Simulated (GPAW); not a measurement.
# Sc2CCl2 MXene monolayer: simulated STM images

What would a tunnelling microscope show on Sc2CCl2 MXene monolayer?

Main program and level: GPAW 26.7.0; GPAW, PAW setups; layer in a repeated cell with vacuum, relaxation of atoms and in-plane cell, in the first sound run; inputs show where later runs differ.

**1. The structure**

The cell holds 5 atoms: 2 Cl, 2 Sc and 1 C. Its edges and angles: a = 3.226 Å, b = 3.226 Å, c = 24.029 Å, α = 90.0°, β = 90.0°, γ = 120.0°. Vacuum lies along c.

**2. Relaxing the atoms**

The atoms are relaxed first, since the surface dipole, and with it the work function, follows the positions of the outer layers.

run.py reads:

```python
import json
import numpy as np
from ase import Atoms
from ase.filters import FrechetCellFilter
from ase.optimize import BFGS
from gpaw import GPAW, PW

slab = Atoms(
    ['Cl', 'Sc', 'C', 'Sc', 'Cl'],
    positions=[
        [-0.00000, 1.86258, 9.00000],
        [1.61304, 0.93129, 10.74164],
        [0.00000, 0.00000, 12.01456],
        [-0.00000, 1.86258, 13.28749],
        [1.61304, 0.93129, 15.02913]],
    cell=[[3.22608, 0.0, 0.0], [-1.61304, 2.79387, 0.0], [0.0, 0.0, 24.0291]],
    pbc=[True, True, True])

slab.calc = GPAW(mode=PW(600), xc='PBE', kpts={'size': (12, 12, 1), 'gamma': True},
                 occupations={'name': 'fermi-dirac', 'width': 0.05}, nbands='160%',
                 convergence={'density': 1e-05}, maxiter=200,
                 symmetry={'tolerance': 1e-3}, txt='slab.txt')
result = {}
# The in-plane cell is free; stress needs a cell that repeats along all three vectors
path = []
opt = BFGS(FrechetCellFilter(slab, mask=[1, 1, 0, 0, 0, 1]), maxstep=0.2)
opt.attach(lambda: path.append((slab.get_potential_energy(), slab.positions.tolist(), slab.get_forces().tolist())))
result['relaxed'] = bool(opt.run(fmax=0.02, steps=45))
result['path'] = path
result['cell'] = slab.cell.tolist()
print('in-plane lattice', slab.cell.cellpar().round(4)[[0, 1, 5]])
energy = slab.get_potential_energy()
fermi = slab.calc.get_fermi_level()
v = slab.calc.get_electrostatic_potential().mean((0, 1)) - fermi
n = slab.calc.get_pseudo_density().mean((0, 1))
L = slab.cell[2, 2]
z = np.arange(len(v)) * L / len(v)
low, high = slab.positions[:, 2].min(), slab.positions[:, 2].max()
below, above = np.interp([low - 6.8, high + 6.8], z, v)
slopes = [np.interp(x, z, np.gradient(v, z)) for x in (low - 6.8, high + 6.8)]
eps = np.array([[slab.calc.get_eigenvalues(k, s) for k in range(len(slab.calc.get_ibz_k_points()))]
                for s in range(slab.calc.get_number_of_spins())]) - fermi
top, bottom = eps[eps < 0].max(), eps[eps > 0].min()
dipole = slab.get_dipole_moment()[2]
print(f'energy {energy:.4f} eV, Fermi level {fermi:.4f} eV, dipole {dipole:.5f} e A')
print(f'potential 6.8 A off the faces, from the Fermi level: lower {below:.4f} eV, upper {above:.4f} eV')
print(f'slope of the potential there: lower {slopes[0]:.5f}, upper {slopes[1]:.5f} eV/A')
print(f'nearest levels on the mesh: {top:.4f} and {bottom:.4f} eV')
print('magnetic moment', round(slab.get_magnetic_moment(), 3))
result.update(energy=energy, fermi=fermi, dipole=dipole, below=below, above=above, slopes=slopes, edges=[top, bottom],
              z=z.tolist(), v=v.tolist(), n=n.tolist(), positions=slab.positions.tolist(),
              forces=slab.get_forces(apply_constraint=False).tolist(), moments=slab.get_magnetic_moments().tolist())
json.dump(result, open('result.json', 'w'))
```

Run with:

```bash
$ OMP_NUM_THREADS=1 OPENBLAS_NUM_THREADS=1 python run.py
```

What it wrote:

```text
Step          Energy          fmax
BFGS:    0      -29.480005        1.664522
BFGS:    1      -29.556620        1.514942
BFGS:    2      -29.935275        0.427142
BFGS:    3      -29.971008        0.465278
BFGS:    4      -29.979546        0.420578
BFGS:    5      -29.995138        0.261341
BFGS:    6      -30.005836        0.289004
BFGS:    7      -30.012050        0.265140
BFGS:    8      -30.014639        0.142701
BFGS:    9      -30.015370        0.035044
BFGS:   10      -30.015501        0.006144
in-plane lattice [  3.4416   3.4416 120.    ]
energy -30.0155 eV, Fermi level -1.5183 eV, dipole 0.00046 e A
potential 6.8 A off the faces, from the Fermi level: lower 5.5151 eV, upper 5.5137 eV
slope of the potential there: lower 0.00033, upper 0.00029 eV/A
nearest levels on the mesh: -0.4484 and 0.4443 eV
magnetic moment 0.0
```

Wall time 15 min (1 thread of Arm Neoverse V1, shared host); peak memory 0.52 GiB.

Numbers from this step:

```
dipole along the normal                    : 4.60e-4 e·Å
levels nearest the Fermi level on the mesh : -0.4484, 0.4443 eV from the Fermi level
```

The electrostatic potential energy of an electron (without an applied field's), less the Fermi level, planar mean by z:

| z (Å) | electrostatic potential energy of an electron (without an applied field's), less the Fermi level, planar mean (eV) |
| --- | --- |
| 0.0 | 5.51 |
| 0.5 | 5.51 |
| 1.0 | 5.51 |
| 1.5 | 5.51 |
| 2.0 | 5.51 |
| 2.5 | 5.52 |
| 3.0 | 5.52 |
| 3.5 | 5.52 |
| 4.0 | 5.52 |
| 4.5 | 5.52 |
| 5.0 | 5.52 |
| 5.5 | 5.52 |
| 6.0 | 5.52 |
| 6.5 | 5.51 |
| 7.0 | 5.48 |
| 7.5 | 5.34 |
| 8.0 | 4.53 |
| 8.5 | 0.133 |
| 9.0 | -13.9 |
| 9.5 | -7.32 |
| 10.0 | -3.09 |
| 10.5 | -10.1 |
| 11.0 | -10.9 |
| 11.5 | -4.12 |
| 12.0 | -8.06 |
| 12.5 | -4.12 |
| 13.0 | -10.4 |
| 13.5 | -10.6 |
| 14.0 | -3.26 |
| 14.5 | -6.59 |
| 15.0 | -14.4 |
| 15.5 | -0.447 |
| 16.0 | 4.42 |
| 16.5 | 5.32 |
| 17.0 | 5.48 |
| 17.5 | 5.51 |
| 18.0 | 5.51 |
| 18.5 | 5.51 |
| 19.0 | 5.51 |
| 19.5 | 5.51 |
| 20.0 | 5.51 |
| 20.5 | 5.51 |
| 21.0 | 5.51 |
| 21.5 | 5.51 |
| 22.0 | 5.51 |
| 22.5 | 5.51 |
| 23.0 | 5.51 |
| 23.5 | 5.51 |

The pseudo valence density, planar mean oscillates, so the rows of the table below give means over windows of 1.37 Å about each position, cut where the curve ends. Its maxima inside the range that stand out by 2 % of the span (Å: e/Å³): 9.4: 0.487, 10.8: 1.11, 12.0: 0.434, 13.2: 1.11, 14.6: 0.487. Its minima: 10.0: 0.288, 11.5: 0.410, 12.5: 0.410, 14.1: 0.288.

Pseudo valence density, planar mean against z; means over each step:

z (Å), pseudo valence density, planar mean (e/Å³) and a bar:
```
     4.79       0.00 
     6.17       0.00 
     7.54       0.03 #
     8.91       0.39 ################
    10.28       0.60 #########################
    11.65       0.50 #####################
    13.02       0.71 ##############################
    14.39       0.40 #################
    15.76       0.20 #########
    17.12       0.00 
    18.50       0.00
```

The relaxation lowered the energy of the cell by 0.536 eV (energies extrapolated to zero smearing; the optimiser's log prints free energies). The largest force left on a free atom is 0.0033 eV/Å.

**3. Plane waves, PBE**

With the geometry fixed, the planar mean of the potential gives the vacuum level on each side.

This step: GPAW, PAW setups; slab in vacuum (GPAW 26.7.0).

The cell differs from the one that the last finished run ended in (c 24.029 → 23.800 Å).

run.py reads:

```python
import json
import numpy as np
from ase import Atoms
from ase.dft.stm import STM
from gpaw import GPAW, PW

slab = Atoms(
    ['Cl', 'Sc', 'C', 'Sc', 'Cl'],
    positions=[
        [-0.00000, 1.98702, 9.00000],
        [1.72081, 0.99351, 10.67011],
        [0.00000, 0.00000, 11.90014],
        [-0.00000, 1.98702, 13.13018],
        [1.72081, 0.99351, 14.80029]],
    cell=[[3.44162, -0.0, 0.0], [-1.72081, 2.98053, 0.0], [0.0, 0.0, 23.8003]],
    pbc=[True, True, False])

slab.calc = GPAW(mode=PW(500), xc='PBE', kpts={'size': (12, 12, 1), 'gamma': True},
                 occupations={'name': 'fermi-dirac', 'width': 0.05}, nbands='160%',
                 convergence={'density': 1e-05}, maxiter=200,
                 poissonsolver={'dipolelayer': 'xy'},
                 symmetry={'tolerance': 1e-3}, txt='slab.txt')
result = {}
energy = slab.get_potential_energy()
fermi = slab.calc.get_fermi_level()
v = slab.calc.get_electrostatic_potential().mean((0, 1)) - fermi
n = slab.calc.get_pseudo_density().mean((0, 1))
L = slab.cell[2, 2]
z = np.arange(len(v)) * L / len(v)
low, high = slab.positions[:, 2].min(), slab.positions[:, 2].max()
below, above = np.interp([low - 6.8, high + 6.8], z, v)
slopes = [np.interp(x, z, np.gradient(v, z)) for x in (low - 6.8, high + 6.8)]
eps = np.array([[slab.calc.get_eigenvalues(k, s) for k in range(len(slab.calc.get_ibz_k_points()))]
                for s in range(slab.calc.get_number_of_spins())]) - fermi
top, bottom = eps[eps < 0].max(), eps[eps > 0].min()
dipole = slab.get_dipole_moment()[2]
print(f'energy {energy:.4f} eV, Fermi level {fermi:.4f} eV, dipole {dipole:.5f} e A')
print(f'potential 6.8 A off the faces, from the Fermi level: lower {below:.4f} eV, upper {above:.4f} eV')
print(f'slope of the potential there: lower {slopes[0]:.5f}, upper {slopes[1]:.5f} eV/A')
print(f'nearest levels on the mesh: {top:.4f} and {bottom:.4f} eV')
print('magnetic moment', round(slab.get_magnetic_moment(), 3))
result.update(energy=energy, fermi=fermi, dipole=dipole, below=below, above=above, slopes=slopes, edges=[top, bottom],
              z=z.tolist(), v=v.tolist(), n=n.tolist(), positions=slab.positions.tolist(),
              forces=slab.get_forces(apply_constraint=False).tolist(), moments=slab.get_magnetic_moments().tolist())

# Images need the states of the whole zone, up to time reversal
slab.calc = slab.calc.fixed_density(symmetry={'point_group': False}, txt='states.txt', nbands='220%',
                                    convergence={'bands': 'CBM+0.8'})
stm = STM(slab)
result['stm'] = []
for bias in [-0.5, 0.5]:
    height = high + 3.5
    current = stm.get_averaged_current(bias, height)
    x, y, h = stm.scan(bias, current)
    i, f = divmod(height / L * stm.ldos.shape[2], 1)
    I = abs((1 - f) * stm.ldos[:, :, int(i)] + f * stm.ldos[:, :, int(i) + 1])
    print(f'bias {bias} V: mean current at 3.5 A {current:.4e}, corrugation {np.ptp(h):.4f} A')
    result['stm'].append(dict(bias=bias, current=current, h=(h - high).tolist(), I=I.tolist()))
json.dump(result, open('result.json', 'w'))
```

What it wrote:

```text
energy -29.9881 eV, Fermi level -1.4801 eV, dipole -0.00013 e A
potential 6.8 A off the faces, from the Fermi level: lower 5.5133 eV, upper 5.5162 eV
slope of the potential there: lower 0.00004, upper -0.00004 eV/A
nearest levels on the mesh: -0.4484 and 0.4444 eV
magnetic moment 0.0
bias -0.5 V: mean current at 3.5 A 1.1131e-10, corrugation 22.4907 A
bias 0.5 V: mean current at 3.5 A 1.5834e-08, corrugation 0.8303 A
```

Elapsed: 7.3 min, on 1 thread; peak memory 0.79 GiB.

Numbers from this step:

```yaml
dipole_along_the_normal: -1.33e-4 e·Å
levels_nearest_the_fermi_level_on_the_mesh: -0.4484, 0.4444 eV from the Fermi level
upper_work_function: 5.516 eV
lower_work_function: 5.513 eV
corrugation_0p5: 0.8303 Å
upper_ionisation_energy: 5.965 eV
```

Table of electrostatic potential energy of an electron (without an applied field's), less the Fermi level, planar mean by z:

z (Å), electrostatic potential energy of an electron (without an applied field's), less the Fermi level, planar mean (eV) and a bar from the least value:
```
      0.0        5.5 ##############################
      0.5        5.5 ##############################
      1.0        5.5 ##############################
      1.5        5.5 ##############################
      2.0        5.5 ##############################
      2.5        5.5 ##############################
      3.0        5.5 ##############################
      3.5        5.5 ##############################
      4.0        5.5 ##############################
      4.5        5.5 ##############################
      5.0        5.5 ##############################
      5.5        5.5 ##############################
      6.0        5.5 ##############################
      6.5        5.5 ##############################
      7.0        5.5 ##############################
      7.5        5.3 ##############################
      8.0        4.1 ############################
      8.5       -2.3 ###################
      9.0      -15.2 
      9.5       -4.9 ###############
     10.0       -4.0 ################
     10.5      -11.7 #####
     11.0       -9.0 #########
     11.5       -4.3 ################
     12.0       -7.6 ###########
     12.5       -4.7 ###############
     13.0      -12.0 #####
     13.5       -8.7 #########
     14.0       -2.7 ##################
     14.5       -9.6 ########
     15.0      -11.5 #####
     15.5        1.4 ########################
     16.0        4.8 #############################
     16.5        5.4 ##############################
     17.0        5.5 ##############################
     17.5        5.5 ##############################
     18.0        5.5 ##############################
     18.5        5.5 ##############################
     19.0        5.5 ##############################
     19.5        5.5 ##############################
     20.0        5.5 ##############################
     20.5        5.5 ##############################
     21.0        5.5 ##############################
     21.5        5.5 ##############################
     22.0        5.5 ##############################
     22.5        5.5 ##############################
     23.0        5.5 ##############################
     23.5        5.5 ##############################
```

The pseudo valence density, planar mean oscillates, so the rows of the table below give means over windows of 1.33 Å about each position, cut where the curve ends. Its maxima inside the range that stand out by 2 % of the span (Å: e/Å³): 9.3: 0.487, 10.7: 1.11, 11.8: 0.432, 13.1: 1.11, 14.5: 0.487. Its minima: 9.9: 0.284, 11.4: 0.408, 12.4: 0.408, 13.9: 0.284.

The pseudo valence density, planar mean by z; means over each step:

```csv
z (Å),"pseudo valence density, planar mean (e/Å³)"
4.66,2.6e-6
5.99,2.1e-4
7.32,0.0202
8.64,0.354
9.98,0.516
11.30,0.599
12.64,0.660
13.96,0.459
15.30,0.311
16.62,0.0127
17.95,1.3e-4
19.29,1.7e-6
```

Tip height over the top atom over a1 and a2. Sample bias 0.5 V, constant current at the mean current 3.5 Å over the top atom.

Ten even steps from '_' (2.89 Å) to '@' (3.72 Å):
```
####****************************####
##******++++++======++++++******####
##****++====--------====++****######
##**++==--::::..::::--==++**########
##**++==::..____..::==++**##########
##**++--::______::--++**####%%%%%%##
##**==--..____..--==**##%%%%%%%%%%%%
##**==--::..::--==**##%%%%@@@@@@%%%%
##**==--::::--==**##%%%%@@@@@@@@%%%%
##**++==--==++**##%%%%@@@@@@@@@@%%%%
##**++====++**##%%%%@@@@@@@@@@@@%%%%
##**++++++**##%%%%@@@@@@@@@@@@@@%%%%
##********####%%@@@@@@@@@@@@@@@@%%##
##******####%%%%@@@@@@@@@@@@@@%%%%##
##****######%%%%@@@@@@@@@@@@%%%%####
############%%%%%%%%%%%%%%%%%%######
##############%%%%%%%%%%%%##########
####################################
```
Columns: a1 from 0 to 0.944; rows upwards: a2 from 0 to 0.944.

Local density of states summed over the bias window over a1 and a2. Sample bias 0.5 V, constant height 3.5 Å over the top atom.

Ten even steps from '_' (0.17 × 1e-8 arbitrary) to '@' (3.40 × 1e-8 arbitrary):
```
====----------------------------====
==------::::::::::::::::::------====
==----::::............::::----======
==--::::..__________..::::--========
==--::..____________..::--====++++==
==--::..__________..::--==++++++++++
==--::..________..::--==++********++
==--::..______..::--==++**######**++
==--::..____..::--==++**##%%%%##**++
==--::......::--==++##%%%%@@%%%%##++
==--::::::::--==++**%%@@@@@@@@%%**++
==--::::::--==++**##%%@@@@@@%%##**++
==--------==++**##%%@@@@@@@@%%##**++
==------====++**##%%%%@@%%%%##**++==
==----====++++**####%%%%####**++++==
==========++++******##******++++====
============++++++++++++++++========
====================================
```
Columns: a1 from 0 to 0.944; rows upwards: a2 from 0 to 0.944.

The layer is gapped, so the Fermi level lies somewhere inside the gap, set by smearing and numerics, and these work functions are no property of the material; the band edges below the vacuum level are. The potential is flat to 4.2e-5 eV/Å where it is read, so the vacuum is wide enough. At -0.5 V the search found no usable constant-current contour near the set height, so the printed corrugation is no image; it is left out.

**4. A changed run**

One more run, with changed settings.

run.py: that of step 3 with these lines changed.

```diff
@@ -3,3 +3,2 @@
 from ase import Atoms
-from ase.dft.stm import STM
 from gpaw import GPAW, PW
@@ -17,5 +16,5 @@
 
-slab.calc = GPAW(mode=PW(500), xc='PBE', kpts={'size': (12, 12, 1), 'gamma': True},
+slab.calc = GPAW(mode=PW(500), xc='PBE', kpts={'size': (1, 1, 1), 'gamma': True},
                  occupations={'name': 'fermi-dirac', 'width': 0.05}, nbands='160%',
-                 convergence={'density': 1e-05}, maxiter=200,
+                 convergence={'density': 1e-05}, maxiter=100,
                  poissonsolver={'dipolelayer': 'xy'},
@@ -44,16 +43,2 @@
               forces=slab.get_forces(apply_constraint=False).tolist(), moments=slab.get_magnetic_moments().tolist())
-
-# Images need the states of the whole zone, up to time reversal
-slab.calc = slab.calc.fixed_density(symmetry={'point_group': False}, txt='states.txt', nbands='220%',
-                                    convergence={'bands': 'CBM+0.8'})
-stm = STM(slab)
-result['stm'] = []
-for bias in [-0.5, 0.5]:
-    height = high + 3.5
-    current = stm.get_averaged_current(bias, height)
-    x, y, h = stm.scan(bias, current)
-    i, f = divmod(height / L * stm.ldos.shape[2], 1)
-    I = abs((1 - f) * stm.ldos[:, :, int(i)] + f * stm.ldos[:, :, int(i) + 1])
-    print(f'bias {bias} V: mean current at 3.5 A {current:.4e}, corrugation {np.ptp(h):.4f} A')
-    result['stm'].append(dict(bias=bias, current=current, h=(h - high).tolist(), I=I.tolist()))
 json.dump(result, open('result.json', 'w'))
```

What it wrote:

```text
energy -20.8056 eV, Fermi level -1.2206 eV, dipole -0.00013 e A
potential 6.8 A off the faces, from the Fermi level: lower 5.5955 eV, upper 5.5984 eV
slope of the potential there: lower 0.00004, upper -0.00004 eV/A
nearest levels on the mesh: -1.2638 and 1.2110 eV
magnetic moment 0.0
```

The job ended after 7 s (1 thread; peak memory 0.2 GiB).

The run finished. A setting was moved off its sound value on purpose, so it serves as a test and not as the result.

The fault put into the input: one k-point (kpts = [1, 1]).

The two runs compared:

```
                    quantity  this run  sound run  difference
    upper work function (eV)    5.5984     5.5162      0.0822
    lower work function (eV)    5.5955     5.5133      0.0822
upper ionisation energy (eV)    6.8622     5.9646       0.898
```

One result that differs is the upper ionisation energy, 6.86 eV against 5.96 eV.

**5. Results**

```json
{
  "work function, both faces (Fermi level placed in the gap by the smearing)": "5.52 eV",
  "ionisation energy from the upper face (highest filled level on the mesh)": "5.96 eV",
  "electron affinity from the upper face (lowest empty Kohn-Sham level on the mesh)": "5.07 eV",
  "dipole along the normal": "-1.3e-4 e Å",
  "corrugation at 0.5 V": "0.830 Å"
}
```

**Reading.** At 0.5 V the tip height varies by 0.83 Å over the cell. Negative sample bias images filled states, positive bias empty ones. The levels nearest the Fermi level on the mesh lie 0.893 eV apart, so the slab is gapped there: the smearing puts the Fermi level inside the gap, and from either face the ionisation energy is the work function plus 0.45 eV. Both are Kohn-Sham levels on the mesh, and semilocal gaps are too small, so the affinity tends to come out too large and the ionisation energy too small. The images are of Tersoff-Hamann type: an s-wave tip, no tip-sample forces, heights closer than in a microscope. The starting lattice was a guess from atomic radii; the relaxation moved it by 7 %. Biases count from a Fermi level whose place in the gap is arbitrary, so only their reach past the band edges has a meaning. The layer's cell and atoms come from the relaxation; spin-orbit coupling and temperature are left out.

[Logs are printed without paths, hosts, clocks, repeated set-up lines and the standing remarks that a program may print on its own settings, such as how far it seeks lower states.]

[Hosts, paths, dates, database ids (printed as entryN), source tags and the programs' standing remarks are cut or masked in the printed files.]
